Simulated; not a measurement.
# Quasiparticle gap of In5GaAsP5 (zincblende [001] superlattice)

How far does one-shot GW move the PBEsol gap of In5GaAsP5 (zincblende [001] superlattice)?

Program: an electronic-structure code. Level of theory: PBEsol, then G0W0 on it, plane waves, PAW. Results are calculated unless marked as measured.

## (1) The structure

The cell holds 12 atoms: 5 In, 5 P, 1 Ga and 1 As. Its edges and angles: a = 4.133 Å, b = 4.125 Å, c = 17.537 Å, α = 90.0°, β = 90.0°, γ = 90.0°. It derives from InP. Regions: InP, 10 atoms (5 In and 5 P); GaAs, 2 atoms (1 Ga and 1 As). The structure's axis is c.

The structure was relaxed with PBEsol. The runs that relaxed it are not among those shown.

The logs state that the PAW files were generated under PBE.

## (2) The PBEsol band structure

Levels along a band path and on the mesh show where this functional puts the band edges.

This step: DFT, PBEsol, plane waves, PAW; PAW set soft_1.

File input.yaml:

```yaml
crystal:
  lattice:
    - [4.1332598782, 0.0, 0.0]
    - [0.0, 4.1253048562, 0.0]
    - [0.0, 0.0, 17.5367592594]
  atoms:
    - { symbol: In, position: [0.0, 0.0, 0.0409443277] }
    - { symbol: P, position: [0.5, 0.0, 0.1251862792] }
    - { symbol: In, position: [0.5, 0.5, 0.2098120849] }
    - { symbol: P, position: [0.0, 0.5, 0.2940255058] }
    - { symbol: In, position: [0.0, 0.0, 0.378538387] }
    - { symbol: P, position: [0.5, 0.0, 0.4627472475] }
    - { symbol: In, position: [0.5, 0.5, 0.5472457918] }
    - { symbol: P, position: [0.0, 0.5, 0.6314348115] }
    - { symbol: In, position: [0.0, 0.0, 0.7158660317] }
    - { symbol: P, position: [0.5, 0.0, 0.8007035066] }
    - { symbol: Ga, position: [0.5, 0.5, 0.8727902691] }
    - { symbol: As, position: [0.0, 0.5, 0.9499982473] }
kpoints:
  mp_grid: { grid: [6, 6, 2] }
  band_path:
    path:
      - [[0.0, 0.0, 0.0], [0.5, 0.0, 0.0], [0.5, 0.5, 0.0], [0.0, 0.5, 0.0], [0.0, 0.0, 0.0], [0.0, 0.0, 0.5], [0.5, 0.0, 0.5], [0.5, 0.5, 0.5], [0.0, 0.5, 0.5], [0.0, 0.0, 0.5]]
      - [[0.5, 0.0, 0.0], [0.5, 0.0, 0.5]]
      - [[0.0, 0.5, 0.0], [0.0, 0.5, 0.5]]
      - [[0.5, 0.5, 0.0], [0.5, 0.5, 0.5]]
    npoints: 10
hamiltonian:
  xc: pbesol
  pseudopotentials: { kind: paw, paw: { folder: soft_1 }, xc_functional: pbe }
scf:
  occupations: { method: fermi_dirac, width: 0.02 }
  n_extra_bands: 8
output:
  eigenvalues: true
  write_density: true
  write_potential: true
  elf: true
  volumetric_format: npy
```

Command:

```
> dft run input.yaml --threads 3 --pin off --max-ram 92160MiB --backend cuda --events-out ev --progress --plain --runs-dir out --devices 1 --max-vram 13GiB
```

Numbers of over 12 decimals in the logs are rounded to 6 here.

What it wrote:

```text
scf.n_extra_bands = 8 over 59 filled bands (N_el = 118.0): the run solves 67 bands
GPUs: using 1 of 1 available (devices: 1).
Engine: dft, x86_64-unknown-linux-gnu
Pseudopotentials: kind: paw
Pseudopotential: In, paw, valence charge 13, recommended cutoff 420 eV (normal), soft_1/In.paw
Pseudopotential: P, paw, valence charge 5, recommended cutoff 420 eV (normal), soft_1/P.paw
Pseudopotential: Ga, paw, valence charge 13, recommended cutoff 420 eV (normal), soft_1/Ga.paw
Pseudopotential: As, paw, valence charge 15, recommended cutoff 420 eV (normal), soft_1/As.paw
Functional definition: PBEsol
  exchange = pbesol_x
  correlation = pbesol_c
device memory: the entry about to start is reckoned to put 6.0 GiB on a device that reports 48.1 GiB free (of which the cap on the GPU budget leaves the run 13.0 GiB)
GPU FFT provider: cuFFT
GPU libraries: cuBLAS 13.8.2, cuFFT 12.4.0, cuSOLVER 12.3.4
Crystal: 12 atoms, lattice volume = 299.019 Å³
Basis set: ecut = 420 eV, 5803 PW (Γ)
Bands: 67, of which v1, the nominal top of the filled ones, is band 59 counted from 1 (58 counted from 0)
Symmetry: 4 space group operations
Space group: Pmm2 (ITA 25), of the structure as read, at distance tolerance 6.7e-5 Å
k-points: 32 of 72
Non-local potential: In, projectors of the file, l = 0: 2, l = 1: 2, l = 2: 2, l = 3: 1
Non-local potential: P, projectors of the file, l = 0: 2, l = 1: 2, l = 2: 1
Non-local potential: Ga, projectors of the file, l = 0: 2, l = 1: 2, l = 2: 3, l = 3: 1
Non-local potential: As, projectors of the file, l = 0: 2, l = 1: 2, l = 2: 3, l = 3: 1
PAW form: soft (Blöchl's): semilocal exchange-correlation on the pseudo side does not see the compensation charge
PAW frozen core: In, regenerated for the run's functional, and the local potential with it (the file was generated under x = pbe(κ = 0.804, μ = 0.219515), c = pbe(β = 0.066725))
PAW frozen core: P, regenerated for the run's functional, and the local potential with it (the file was generated under x = pbe(κ = 0.804, μ = 0.219515), c = pbe(β = 0.066725))
PAW frozen core: Ga, regenerated for the run's functional, and the local potential with it (the file was generated under x = pbe(κ = 0.804, μ = 0.219515), c = pbe(β = 0.066725))
PAW frozen core: As, regenerated for the run's functional, and the local potential with it (the file was generated under x = pbe(κ = 0.804, μ = 0.219515), c = pbe(β = 0.066725))
PAW one-centre angular grid: In, 590 points (default); XC on 64 Gauss nodes
PAW one-centre angular grid: P, 110 points (default); XC on 64 Gauss nodes
PAW one-centre angular grid: Ga, 590 points (default); XC on 64 Gauss nodes
PAW one-centre angular grid: As, 590 points (default); XC on 64 Gauss nodes
Initial density: superposition of atomic densities (chi_scale 0.1, normalization cell, long waves kept (reshape's long-wave potential 0.66 eV rms))
Initial wavefunctions: pseudopotential atomic-orbital guess
GPU buffer pool allocated for 108000 grid points (all kernels)
GPU transforms: local potential and band sums: pruned to the plane-wave sphere, on 27×27×120
Functional: x = pbesol(κ = 0.804, μ = 0.123457), c = pbesol(β = 0.046)
SCF iter   1: F=—  HF=-39888.045773 eV  |F-HF|=—  |Δ(HF+E_count)|=         —  Δρ=3.46e-2  dr2=7.67e0  ethr=3.10e-3  ⟨swp⟩=9.1  Hψ=10374  notcnv=0
preconditioner: auto → Resta (q_TF=auto, 2.337 Å⁻¹)  ε∞=4.2  [insulator: Δε(μ)=0.444 eV  Ē_g=12.487 eV  σ=0.020 eV  W_gap=0.87  n_scr=68 (ndim 8)  ℏωp=22.3 eV  f_vac=0.000  D(μ)=1.26/eV (n_scr^D=4)  ε∞_Penn≈4.2]
SCF iter   2: F=—  HF=-39886.620234 eV  |F-HF|=—  |Δ(HF+E_count)|=    1.43e0  Δρ=1.93e-2  dr2=9.96e-1  ethr=3.10e-3  ⟨swp⟩=3.5  Hψ=3406  notcnv=0  defer=84
SCF iter   3: F=—  HF=-39886.445913 eV  |F-HF|=—  |Δ(HF+E_count)|=   1.74e-1  Δρ=7.26e-3  dr2=1.97e-1  ethr=8.44e-4  ⟨swp⟩=2.5  Hψ=4441  notcnv=0  defer=86
SCF iter   4: F=—  HF=-39886.424167 eV  |F-HF|=—  |Δ(HF+E_count)|=   2.17e-2  Δρ=1.98e-3  dr2=1.81e-2  ethr=1.67e-4  ⟨swp⟩=3.8  Hψ=4333  notcnv=0  defer=87
SCF iter   5: F=—  HF=-39886.421431 eV  |F-HF|=—  |Δ(HF+E_count)|=   2.74e-3  Δρ=9.06e-4  dr2=2.80e-3  ethr=1.53e-5  ⟨swp⟩=2.8  Hψ=4393  notcnv=0  defer=87
SCF iter   6: F=—  HF=-39886.422549 eV  |F-HF|=—  |Δ(HF+E_count)|=   1.12e-3  Δρ=3.56e-4  dr2=5.64e-4  ethr=2.37e-6  ⟨swp⟩=2.0  Hψ=3912  notcnv=0  defer=87
SCF iter   7: F=—  HF=-39886.422980 eV  |F-HF|=—  |Δ(HF+E_count)|=   4.31e-4  Δρ=1.11e-4  dr2=3.87e-5  ethr=4.78e-7  ⟨swp⟩=2.0  Hψ=3943  notcnv=0  defer=87
SCF iter   8: F=—  HF=-39886.423248 eV  |F-HF|=—  |Δ(HF+E_count)|=   2.69e-4  Δρ=3.25e-5  dr2=2.93e-6  ethr=3.28e-8  ⟨swp⟩=2.2  Hψ=4011  notcnv=0  defer=87
SCF iter   9: F=—  HF=-39886.423253 eV  |F-HF|=—  |Δ(HF+E_count)|=   4.57e-6  Δρ=1.11e-5  dr2=5.02e-7  ethr=2.49e-9  ⟨swp⟩=2.3  Hψ=3954  notcnv=0  defer=87
SCF iter  10: F=—  HF=-39886.423253 eV  |F-HF|=—  |Δ(HF+E_count)|=   3.90e-7  Δρ=2.98e-6  dr2=1.13e-7  ethr=8.47e-11  ⟨swp⟩=14.7  Hψ=9329  notcnv=0
SCF iter  11: F=-39886.423253 eV  HF=-39886.423253 eV  |F-HF|=2.76e-9  |Δ(HF+E_count)|=   2.83e-8  Δρ=1.25e-6  dr2=1.09e-8  ethr=8.47e-11  ⟨swp⟩=3.0  Hψ=4381  notcnv=0
SCF 1 converged in 11 iterations: F = -39886.423253 eV  dr2 = 1.09e-8
  greatest PAW one-centre occupation: 0.999 electrons in one spin orbital (limit 2), on the As atom at site 11 (counted from 0), in its partial waves of l = 2
device memory: the entry about to start is reckoned to put 5.1 GiB on a device that reports 52.6 GiB free (of which the cap on the GPU budget leaves the run 13.0 GiB)
NSCF: frozen V_eff on 124 k-points
SCF converged after 11 iterations
Free energy (F): -39886.423253 eV
Harris-Foulkes:  -39886.423253 eV  (|F-HF|=2.76e-9)
Internal energy: -39886.423253 eV  (E = F + TS)
E sigma→0 (E₀):  -39886.423253 eV
Entropy (-TS):   -0.000000 eV (-0.000 meV/atom)
Fermi energy:    7.252732 eV
--- Per-component energies (eV) ---
  E_band       = -604.213954
  E_kinetic    = 1647.086192
  E_local      = -11927.598447  (includes V_loc(G=0)·N_el)
  E_nonlocal   = 1321.346184
  E_hartree    = 5593.081873
  E_xc         = -1199.698707
  E_vxc        = -880.520710  (∫ρ·V_xc dr)
  E_paw        = -27332.964226  (= ΣΔE_a)
  E_vpaw       = -1950.690766  (= ΣTr[D̂ρ^β])
  E_aug_tail   = 0.000477  (compensation charges beyond the density's cutoff)
  E_ewald      = -7990.916007
  E_core_change = 3.239407  (= ΣΔE_core)
  E_smearing   = -0.000000  (= −TS)
  E_closure    = -0.000000  (closes the sum)
  Σ components = -39886.423253   (vs F -39886.423253, Δ=0.00e0)
--- Band table (eV; the first three rows and the last of 32) ---
  k-point 0: bands = [... 55 lower, 6.3041, 6.9289, 6.9715, 7.0383, 7.4660, 8.5103, 8.6429, 8.8408, ... 4 higher]
  k-point 1: bands = [... 55 lower, 6.6495, 6.6556, 6.7507, 6.8721, 8.2586, 8.4286, 8.6773, 8.7079, ... 4 higher]
  k-point 2: bands = [... 55 lower, 6.2141, 6.2990, 6.4404, 6.8667, 8.6461, 8.8626, 9.0428, 9.2019, ... 4 higher]
  k-point 31: bands = [... 55 lower, 4.3937, 4.4082, 4.4880, 4.5380, 8.8912, 8.9939, 9.0319, 9.1716, ... 4 higher]
```

It took 13 s on 1 × NVIDIA H100 80GB HBM3 (shared by 6 runs) with 3 threads of AMD EPYC 7R13 (Zen 3), shared host; peak memory 1.2 GiB.

This step gave:

```
filled bands         : 59
gap                  : 0.4278 eV
valence top at       : Γ
conduction bottom at : Γ
least direct gap     : 0.4278 eV
```

Over mesh and path the gap is 0.428 eV, direct, at k = Γ.

The electronic bands at the labelled points (eV, zero at the top of the highest nominally filled band):

| point | band 56 | band 57 | band 58 | band 59 | band 60 | band 61 | band 62 | band 63 |
| --- | --- | --- | --- | --- | --- | --- | --- | --- |
| Γ | -0.73 | -0.11 | -0.07 | 0.00 | 0.43 | 1.47 | 1.60 | 1.80 |
| halfway | -0.77 | -0.75 | -0.67 | -0.22 | 1.40 | 1.72 | 1.96 | 2.30 |
| X | -1.07 | -1.05 | -1.05 | -0.60 | 1.32 | 1.79 | 1.84 | 1.86 |
| halfway | -1.84 | -1.79 | -1.75 | -1.66 | 2.40 | 2.47 | 2.52 | 2.53 |
| S | -2.49 | -2.48 | -2.40 | -2.37 | 1.45 | 1.60 | 1.95 | 2.06 |
| halfway | -1.82 | -1.82 | -1.73 | -1.71 | 2.40 | 2.44 | 2.50 | 2.55 |
| Y | -1.09 | -1.07 | -1.06 | -1.05 | 1.44 | 1.78 | 1.80 | 1.84 |
| halfway | -0.81 | -0.80 | -0.70 | -0.32 | 1.48 | 1.74 | 2.02 | 2.20 |
| Γ | -0.73 | -0.11 | -0.07 | 0.00 | 0.43 | 1.47 | 1.60 | 1.80 |
| halfway | -0.56 | -0.52 | -0.14 | -0.06 | 0.82 | 1.46 | 1.60 | 1.81 |
| Z | -0.39 | -0.38 | -0.29 | -0.17 | 1.22 | 1.39 | 1.64 | 1.67 |
| halfway | -0.84 | -0.75 | -0.51 | -0.28 | 1.43 | 1.75 | 2.08 | 2.31 |
| U | -1.05 | -1.05 | -1.04 | -0.60 | 1.05 | 1.32 | 2.09 | 2.57 |
| halfway | -1.98 | -1.86 | -1.74 | -1.69 | 2.22 | 2.30 | 2.37 | 2.41 |
| R | -2.64 | -2.63 | -2.55 | -2.50 | 1.85 | 1.96 | 1.99 | 2.13 |
| halfway | -1.97 | -1.94 | -1.73 | -1.73 | 2.22 | 2.27 | 2.35 | 2.45 |
| T | -1.06 | -1.06 | -1.05 | -1.05 | 1.08 | 1.31 | 2.25 | 2.56 |
| halfway | -0.84 | -0.73 | -0.50 | -0.45 | 1.55 | 1.77 | 2.08 | 2.27 |
| Z | -0.39 | -0.38 | -0.29 | -0.17 | 1.22 | 1.39 | 1.64 | 1.67 |
| jump to X | -1.07 | -1.05 | -1.05 | -0.60 | 1.32 | 1.79 | 1.84 | 1.86 |
| halfway | -1.07 | -1.05 | -1.05 | -0.60 | 1.17 | 1.47 | 1.96 | 2.29 |
| U | -1.05 | -1.05 | -1.04 | -0.60 | 1.05 | 1.32 | 2.09 | 2.57 |
| jump to Y | -1.09 | -1.07 | -1.06 | -1.05 | 1.44 | 1.78 | 1.80 | 1.84 |
| halfway | -1.09 | -1.08 | -1.06 | -1.05 | 1.22 | 1.46 | 2.03 | 2.24 |
| T | -1.06 | -1.06 | -1.05 | -1.05 | 1.08 | 1.31 | 2.25 | 2.56 |
| jump to S | -2.49 | -2.48 | -2.40 | -2.37 | 1.45 | 1.60 | 1.95 | 2.06 |

ELF in the ca plane at fractional y = 0.500, with atoms of In and P and Ga and As within 0.2 Å of it. It is the smooth field of the valence electrons, not physical close to the nuclei.

Ten even steps from '0' (0.00) to '9' (0.86), each cell a mean:
```
76200000258931686200000269821786200002576225
64100001237998874100011247998874100012588766
41000012222588641000122223688641000122347875
10000122111244310000122111244210001222113542
00000122000222000000222000221000001220002320
00000122000222100000122001222100001221002331
20000122222366420000122222366420000222235764
52000012224899763000012225898752000022468876
75200001248975785200001258975885100002587446
76200000158810597300000269700696200002575114
```
Columns run along c (17.5 Å), rows up along a (4.1 Å). Atoms in or near the plane, at fractional coordinates: In at (0.21, 0.50), P at (0.29, 0.00), In at (0.55, 0.50), P at (0.63, 0.00), Ga at (0.87, 0.50), As at (0.95, 0.00).

Valence density in the ca plane at fractional y = 0.500, with atoms of In and P and Ga and As within 0.2 Å of it. It is the smooth field of the valence electrons, not physical close to the nuclei.

Ten steps, logarithmic in the rise over the least value, from '0' (0 e/Å³) to '9' (30 e/Å³), each cell a mean:
```
10000000001221210000000001211210000000013884
10000000011222110000000011222110000000112332
00000001222111100000001222111000000001121111
00000002555210000000012554210000000013642100
00000013676310000000014676310000000026982100
00000013676310000000013665210000000015862100
00000001343211000000001343110000000012321110
00000000111221100000000111221100000000112221
10000000001222210000000001222210000000012553
20000000001211221000000001211210000000014995
```
Columns run along c (17.5 Å), rows up along a (4.1 Å). Atoms in or near the plane, at fractional coordinates: In at (0.21, 0.50), P at (0.29, 0.00), In at (0.55, 0.50), P at (0.63, 0.00), Ga at (0.87, 0.50), As at (0.95, 0.00).

(Part 1 of 2 ends here.)

[Paths, hosts, dates, memory and timing lines, banners, echoed tables and standing remarks are left out of the program output.]

[Logs are printed without paths, hosts, clocks, repeated set-up lines and the standing remarks that a program may print on its own settings, such as how far it seeks lower states.]

[Runs of the session that timed out or met a known fault of the program may be left out.]

[Cells called generated may have been cut or substituted from an entry of the Crystallography Open Database or the Materials Project.]

[Hosts, paths, dates, database ids (printed as entryN), source tags and the programs' standing remarks are cut or masked in the printed files.]

[Where an RPA ε∞ is given, it is that of the G0W0 mesh and is not shown converged in it. Names of k-points follow the symmetry that the program found, which can be lower than the space group named. Band edges on a path are those of the sampled points; other points can move an edge, and change direct to indirect where valleys lie close.]

[Hybrid gaps are those of their k-mesh and are not shown converged in it.]
